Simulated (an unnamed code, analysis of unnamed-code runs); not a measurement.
# SiC (F-43m):Sb_C (−1), core-level shifts

Aim: core-level binding energies of the atoms next to Sb_C in SiC (F-43m), against far atoms. Model: a cell of 54 host atoms with 1 C taken out and 1 Sb put in, relaxed beforehand.

Main program and level: unnamed code; plane-wave PAW DFT, PBE; single point of a charged defect supercell with a full core hole on one atom; PAW set soft_1.

## (1) Set-up

The cell holds 54 atoms: 27 Si, 26 C and 1 Sb. Cell: a = 9.290 Å, b = 9.290 Å, c = 9.290 Å, α = 60.0°, β = 60.0°, γ = 60.0°. It derives from SiC (space group F-43m). Nearest the centre at fractional (0.417, 0.417, 0.417): Sb28 at 0.15 Å, Si33 at 2.23 Å, Si45 at 2.24 Å, Si27 at 2.24 Å, Si29 at 2.53 Å, C34 at 3.15 Å, C46 at 3.15 Å, C16 at 3.15 Å. The cell carries charge −1.

The cell's shortest repeat is 9.3 Å.

## (2) A core hole on one atom

The cell is charged (−1), so each hole is a run of its own, at one more unit of charge.

core.qm1.Si_a/input.yaml

```yaml
crystal:
  lattice:
    - [0.0, 6.56908479, 6.56908479]
    - [6.56908479, 0.0, 6.56908479]
    - [6.56908479, 6.56908479, 0.0]
  atoms:
    - { symbol: Si_a, position: [-0.00021916441, -0.00096471738, 0.00064168235] }
    - { symbol: C, position: [0.08060622502, 0.07985215695, 0.08634137938] }
    - { symbol: Si, position: [-0.00155300509, -0.0022773977, 0.33350284505] }
    - { symbol: C, position: [0.0837799936, 0.08303972111, 0.41524786328] }
    - { symbol: Si, position: [0.00036571578, -0.00036086961, 0.66546732212] }
    - { symbol: C, position: [0.08403005636, 0.08329269185, 0.74898236122] }
    - { symbol: Si, position: [0.01321247099, 0.32828076698, -0.00466655179] }
    - { symbol: C, position: [0.08060225173, 0.4183113416, 0.08634063524] }
    - { symbol: Si, position: [-0.00154462162, 0.33543187483, 0.33350088721] }
    - { symbol: C, position: [0.07674961728, 0.41714428822, 0.41542442281] }
    - { symbol: Si, position: [-0.00157131165, 0.33411511403, 0.66612434994] }
    - { symbol: C, position: [0.07146322608, 0.42024415803, 0.75316165734] }
    - { symbol: Si, position: [-0.00021987677, 0.66565170729, 0.0006419182] }
    - { symbol: C, position: [0.08394183203, 0.74964424428, 0.08187888022] }
    - { symbol: Si, position: [0.00038287893, 0.66706804542, 0.33059399465] }
    - { symbol: C, position: [0.07675477686, 0.75579431736, 0.41542123736] }
    - { symbol: Si, position: [-0.0015696214, 0.66644426655, 0.6661241742] }
    - { symbol: C, position: [0.08402956647, 0.74880740427, 0.74898394766] }
    - { symbol: Si, position: [0.32905252606, 0.01240020645, -0.00465110568] }
    - { symbol: C, position: [0.41905515981, 0.07985528491, 0.08633397954] }
    - { symbol: Si, position: [0.3361785631, -0.00228328104, 0.3335033092] }
    - { symbol: C, position: [0.41790120552, 0.0760060671, 0.41542291872] }
    - { symbol: Si, position: [0.33486290949, -0.00230730464, 0.66612030207] }
    - { symbol: C, position: [0.42097837808, 0.07071792184, 0.75317635928] }
    - { symbol: Si, position: [0.32904442418, 0.32829630584, -0.00465177802] }
    - { symbol: C, position: [0.41615069874, 0.41536648076, 0.07423888585] }
    - { symbol: Si, position: [0.32003588469, 0.31927334629, 0.31481544903] }
    - { symbol: Sb, position: [0.41004293764, 0.40920255336, 0.43664600274] }
    - { symbol: Si, position: [0.30557749906, 0.30481473614, 0.74990378072] }
    - { symbol: C, position: [0.42097845182, 0.42023884242, 0.75317109555] }
    - { symbol: Si, position: [0.33427870474, 0.66612773494, -0.00143262096] }
    - { symbol: C, position: [0.41614977047, 0.75934148938, 0.07424249966] }
    - { symbol: Si, position: [0.32004236275, 0.71096717385, 0.31482287246] }
    - { symbol: C, position: [0.41789719071, 0.75578071324, 0.41542279139] }
    - { symbol: Si, position: [0.33486753801, 0.66643110283, 0.66611731444] }
    - { symbol: C, position: [0.41767422521, 0.74956167419, 0.748311148] }
    - { symbol: Si, position: [0.66640568497, -0.00096351902, 0.00062971481] }
    - { symbol: C, position: [0.75039654978, 0.08318676138, 0.0818798257] }
    - { symbol: Si, position: [0.6678207104, -0.00035187599, 0.33059233964] }
    - { symbol: C, position: [0.75653498105, 0.07601614088, 0.41541685298] }
    - { symbol: Si, position: [0.66718515687, -0.00229931514, 0.6661082378] }
    - { symbol: C, position: [0.74954016945, 0.08329739038, 0.74897670488] }
    - { symbol: Si, position: [0.66690585982, 0.33350997691, -0.00142975665] }
    - { symbol: C, position: [0.76014881756, 0.41536179746, 0.07422775199] }
    - { symbol: Si, position: [0.71177989529, 0.31926872776, 0.3147967681] }
    - { symbol: C, position: [0.75653700412, 0.41714019687, 0.41541958693] }
    - { symbol: Si, position: [0.66718075985, 0.33412288494, 0.66610564166] }
    - { symbol: C, position: [0.75030973638, 0.41691880963, 0.74831411661] }
    - { symbol: Si, position: [0.66690746929, 0.6661184624, -0.00143231785] }
    - { symbol: C, position: [0.75039482433, 0.74964457663, 0.08188025534] }
    - { symbol: Si, position: [0.66781705905, 0.6670462602, 0.33060036632] }
    - { symbol: C, position: [0.75032696468, 0.7495825989, 0.41561984909] }
    - { symbol: Si, position: [0.66674500432, 0.66599214849, 0.66637700802] }
    - { symbol: C, position: [0.75031149425, 0.74956840929, 0.74831154259] }
basis:
  ecutwfc: 420
  xc_grid: 2
hamiltonian:
  xc: pbe
  pseudopotentials: { kind: paw, core_hole: { Si_a: "2p" }, paw: { folder: soft_1 } }
kpoints:
  mp_grid: { grid: [1, 1, 1] }
magnetization:
  spin_polarized: true
  initial_magnetization: 0
  spin_locking: { lock_magnetization: hard }
scf:
  occupations: { method: fermi_dirac, width: 0.01 }
  max_iter: 100
output: {}
```

Started as:

```sh
$ dft run input.yaml --threads 4 --pin off --max-ram 7536MiB --backend cpu --events-out ev --progress --plain --runs-dir out
```

Numbers of over 12 decimals in the logs are rounded to 6 here.

The program printed:

```text
[... repeated set-up lines and file paths are left out, and long positions are rounded to six places ...]
Engine: dft, aarch64-unknown-linux-gnu
Pseudopotentials: kind: paw
Pseudopotential: Si_a, paw, valence charge 5, recommended cutoff 420 eV (normal), soft_1/Si.paw, 2p core hole on 1 atom (core spin parallel to the valence's): core energy change +131.694939 eV an atom, in the total energy; [...]
Pseudopotential: C, paw, valence charge 4, recommended cutoff 420 eV (normal), soft_1/C.paw
Pseudopotential: Si, paw, valence charge 4, recommended cutoff 420 eV (normal), soft_1/Si.paw
Pseudopotential: Sb, paw, valence charge 15, recommended cutoff 420 eV (normal), soft_1/Sb.paw
Several datasets of one element share the cell: Si_a, Si
Functional definition: PBE
  parameter kappa = 0.804
  parameter beta = 0.066725
  exchange = pbe_x(kappa = kappa, mu = beta*pi^2/3)
  correlation = pbe_c(beta = beta)
Crystal: 54 atoms, lattice volume = 566.950 Å³
Basis set: ecut = 420 eV, 11017 PW (Γ), exchange–correlation on 128×128×128 points (8 copies of the dense FFT grid, shifted against one another)
Bands: 168, of which v1, the nominal top of the filled ones, is band 114 counted from 1 (113 counted from 0)
Symmetry: 1 space group operations
Space group: P1 (ITA 1), of the structure as read, at distance tolerance 8.3e-5 Å
k-points: 1
Non-local potential: Si_a, projectors of the file, l = 0: 2, l = 1: 2, l = 2: 1
Non-local potential: C, projectors of the file, l = 0: 2, l = 1: 2, l = 2: 1
Non-local potential: Si, projectors of the file, l = 0: 2, l = 1: 2, l = 2: 1
Non-local potential: Sb, projectors of the file, l = 0: 2, l = 1: 2, l = 2: 2, l = 3: 1
PAW form: soft (Blöchl's): semilocal exchange-correlation on the pseudo side does not see the compensation charge
PAW one-centre angular grid: Si_a, 110 points (default); XC on its mesh's 2503 points in the sphere
PAW one-centre angular grid: C, 110 points (default); XC on 64 Gauss nodes
PAW one-centre angular grid: Si, 110 points (default); XC on 64 Gauss nodes
PAW one-centre angular grid: Sb, 590 points (default); XC on 64 Gauss nodes
Initial density: superposition of atomic densities (chi_scale 0.1, normalization cell, long waves kept (reshape's long-wave potential 0.12 eV rms))
Initial wavefunctions: pseudopotential atomic-orbital guess
Functional: x = pbe(κ = 0.804, μ = 0.219515), c = pbe(β = 0.066725)
SCF iter   1: F=—  HF=-30107.953543 eV  |F-HF|=—  |Δ(HF+E_count)|=         —  Δρ=7.07e-2 (↑7.07e-2 ↓7.07e-2)  dr2=1.42e2  dr2_m=5.25e-10  M=0.000 μB ∫|m|=0.000 μB  β_m=0.30  ethr=3.10e-3  ⟨swp⟩=6.0  Hψ=1540  notcnv=0  defer=34
preconditioner: auto → Resta (q_TF=auto, 2.344 Å⁻¹)  ε∞=4.5  [insulator: Δε(μ)=1.783 eV  Ē_g=12.333 eV  σ=0.010 eV  W_gap=1.00  n_scr=136 (ndim 8)  ℏωp=23.0 eV  f_vac=0.000  D(μ)=0.00/eV (n_scr^D=0)  ε∞_Penn≈4.5]
spin=Collinear: Resta preconditioning applied to the charge; magnetization (m = ρ↑ − ρ↓) channel mixes plain (no charge-response kernel on spin).
SCF iter   2: F=—  HF=-30077.035012 eV  |F-HF|=—  |Δ(HF+E_count)|=    3.09e1  Δρ=4.06e-2 (↑4.06e-2 ↓4.06e-2)  dr2=4.57e1  dr2_m=6.40e-4  M=0.000 μB ∫|m|=0.063 μB  β_m=0.49  ethr=3.10e-3  ⟨swp⟩=3.0  Hψ=624  notcnv=0  defer=98
SCF iter   3: F=—  HF=-30063.886535 eV  |F-HF|=—  |Δ(HF+E_count)|=    1.31e1  Δρ=1.14e-2 (↑1.14e-2 ↓1.14e-2)  dr2=2.05e0  dr2_m=7.02e-5  M=0.000 μB ∫|m|=0.093 μB  β_m=0.73  ethr=3.10e-3  ⟨swp⟩=5.0  Hψ=490  notcnv=0  defer=98
SCF iter   4: F=—  HF=-30063.739865 eV  |F-HF|=—  |Δ(HF+E_count)|=   1.47e-1  Δρ=1.94e-3 (↑1.94e-3 ↓1.93e-3)  dr2=9.99e-2  dr2_m=5.62e-5  M=0.000 μB ∫|m|=0.097 μB  β_m=0.71  ethr=9.00e-4  ⟨swp⟩=3.0  Hψ=614  notcnv=0  defer=98
SCF iter   5: F=—  HF=-30063.740591 eV  |F-HF|=—  |Δ(HF+E_count)|=   7.26e-4  Δρ=6.45e-4 (↑6.45e-4 ↓6.42e-4)  dr2=6.31e-3  dr2_m=2.14e-5  M=0.000 μB ∫|m|=0.101 μB  β_m=0.86  ethr=4.38e-5  ⟨swp⟩=3.0  Hψ=417  notcnv=0  defer=98
SCF iter   6: F=—  HF=-30063.746577 eV  |F-HF|=—  |Δ(HF+E_count)|=   5.99e-3  Δρ=1.62e-4 (↑1.62e-4 ↓1.61e-4)  dr2=5.36e-4  dr2_m=9.54e-7  M=0.000 μB ∫|m|=0.106 μB  β_m=0.90  ethr=2.77e-6  ⟨swp⟩=2.0  Hψ=466  notcnv=0  defer=98
SCF iter   7: F=—  HF=-30063.746915 eV  |F-HF|=—  |Δ(HF+E_count)|=   3.39e-4  Δρ=5.30e-5 (↑5.27e-5 ↓5.30e-5)  dr2=7.07e-5  dr2_m=4.73e-8  M=0.000 μB ∫|m|=0.107 μB  β_m=0.84  ethr=2.35e-7  ⟨swp⟩=2.0  Hψ=456  notcnv=0  defer=98
SCF iter   8: F=—  HF=-30063.747320 eV  |F-HF|=—  |Δ(HF+E_count)|=   4.04e-4  Δρ=1.07e-5 (↑1.07e-5 ↓1.06e-5)  dr2=2.18e-6  dr2_m=7.65e-9  M=0.000 μB ∫|m|=0.107 μB  β_m=0.89  ethr=3.10e-8  ⟨swp⟩=2.0  Hψ=522  notcnv=0  defer=98
SCF iter   9: F=—  HF=-30063.747320 eV  |F-HF|=—  |Δ(HF+E_count)|=   8.65e-7  Δρ=2.54e-6 (↑2.54e-6 ↓2.44e-6)  dr2=1.63e-7  dr2_m=4.93e-10  M=0.000 μB ∫|m|=0.108 μB  β_m=0.83  ethr=9.54e-10  ⟨swp⟩=2.0  Hψ=456  notcnv=0  defer=98
SCF iter  10: F=-30063.747320 eV  HF=-30063.747320 eV  |F-HF|=9.86e-10  |Δ(HF+E_count)|=   4.49e-9  Δρ=6.89e-7 (↑6.49e-7 ↓6.89e-7)  dr2=1.03e-8  dr2_m=1.06e-10  M=0.000 μB ∫|m|=0.108 μB  ethr=4.39e-11  ⟨swp⟩=3.0  Hψ=726  notcnv=0
SCF 1 converged in 10 iterations: F = -30063.747320 eV  dr2 = 1.03e-8
  greatest PAW one-centre occupation: 0.995 electrons in one spin orbital (limit 2), on the Sb atom at site 27 (counted from 0), in its partial waves of l = 2
SCF converged after 10 iterations
Stability checked in part: among states of this total moment the steps that led to this state did not find it unstable. No probe was made; neither looks for a lower state of another moment (fixed_total_moment; see scf.lower_state_search)
Magnetization: 0.0000 μB (114.0000 up, 114.0000 down)
Absolute magnetization: 0.1077 μB (∫|ρ↑−ρ↓|, with the PAW one-centre terms)
Spin contamination: 0.0011 ħ² per cell (⟨S²⟩ above its minimum at these occupations)
Per-site moments (μB) at R_I (Å): [(0.032016, 0.773995), (-0.00619241, 0.773357), (-7.958943313826064e-5, 0.756970), [... 51 left out ...]
Free energy (F): -30063.747320 eV
Harris-Foulkes:  -30063.747320 eV  (|F-HF|=9.86e-10)
Internal energy: -30063.747320 eV  (E = F + TS)
E sigma→0 (E₀):  -30063.747320 eV
Fermi energy:    11.797577 (↑ 11.794018, ↓ 11.805045) eV
--- Per-component energies (eV) ---
  E_band       = 728.224787
  E_kinetic    = 3771.325024
  E_local      = -4298.496100  (includes V_loc(G=0)·N_el)
  E_nonlocal   = 1588.789271
  E_hartree    = 1639.830533
  E_xc         = -2921.239208
  E_vxc        = -2995.300008  (∫ρ·V_xc dr)
  E_paw        = -20938.007693  (= ΣΔE_a)
  E_vpaw       = -617.755249  (= ΣTr[D̂ρ^β])
  E_aug_tail   = 0.001531  (compensation charges beyond the density's cutoff)
  E_ewald      = -9037.645618
  E_core_change = 131.694939  (= ΣΔE_core)
  E_smearing   = -0.000000  (= −TS)
  E_closure    = 0.000000  (closes the sum)
  Σ components = -30063.747320   (vs F -30063.747320, Δ=0.00e0)
```

Run time: 5.9 s. Hardware: 4 threads of Arm Neoverse V1, shared host; peak memory 0.9 GiB.

## (3) The other atoms

The same input with the label on another atom. Differences of total energies between atoms of one element are shifts of the binding energy; the hole's own image term cancels, but its interaction with the images of the charged defect depends on where it sits, and is left in.

| atom | shell | distance (Å) | shift from the farthest atom (eV) | time |
| --- | --- | --- | --- | --- |
| C34 | 1s | 3.15 | -0.08 | 7 s |
| C4 | 1s | 5.36 | +0.00 | 7 s |
| Si33 | 2p | 2.23 | -0.32 | 8 s |
| Si29 | 2p | 2.53 | -1.03 | 5.5 s |
| Si35 | 2p | 3.63 | -0.06 | 6 s |
| Si1 | 2p | 5.68 | +0.00 | 5.9 s |

## (4) Outcome

| Quantity | Value |
| --- | --- |
| shift of Si 2p on Si29, 2.5 Å from the centre | -1.03 eV |
| shift of Si 2p on Si33, 2.2 Å from the centre | -0.32 eV |
| shift of C 1s on C34, 3.1 Å from the centre | -0.08 eV |
| shift of Si 2p on Si35, 3.6 Å from the centre | -0.06 eV |

In words: The largest shift is -1.03 eV, on Si29: a lower binding energy, as for an atom that has gained charge or whose hole is screened by the defect's electrons. Total-energy differences hold the final-state screening. The far atom is only some ångströms off, so it stands for the bulk roughly; holes see their images. Limits: sampling at the zone centre alone can move energies of charged and open-shell states by tenths of an eV or more in cells of this size; PBE makes the gap too small and tends to spread out bound carriers; spin–orbit coupling, which can matter with heavy atoms, is left out.

[Logs are printed without paths, hosts, clocks, repeated set-up lines and the standing remarks that a program may print on its own settings, such as how far it seeks lower states.]

[Hosts, paths, dates, database ids (printed as entryN), source tags and the programs' standing remarks are cut or masked in the printed files.]

[For some hosts the program warned that the k-mesh of the response run may be too coarse for force constants and the static dielectric constant; such warnings are not shown here.]
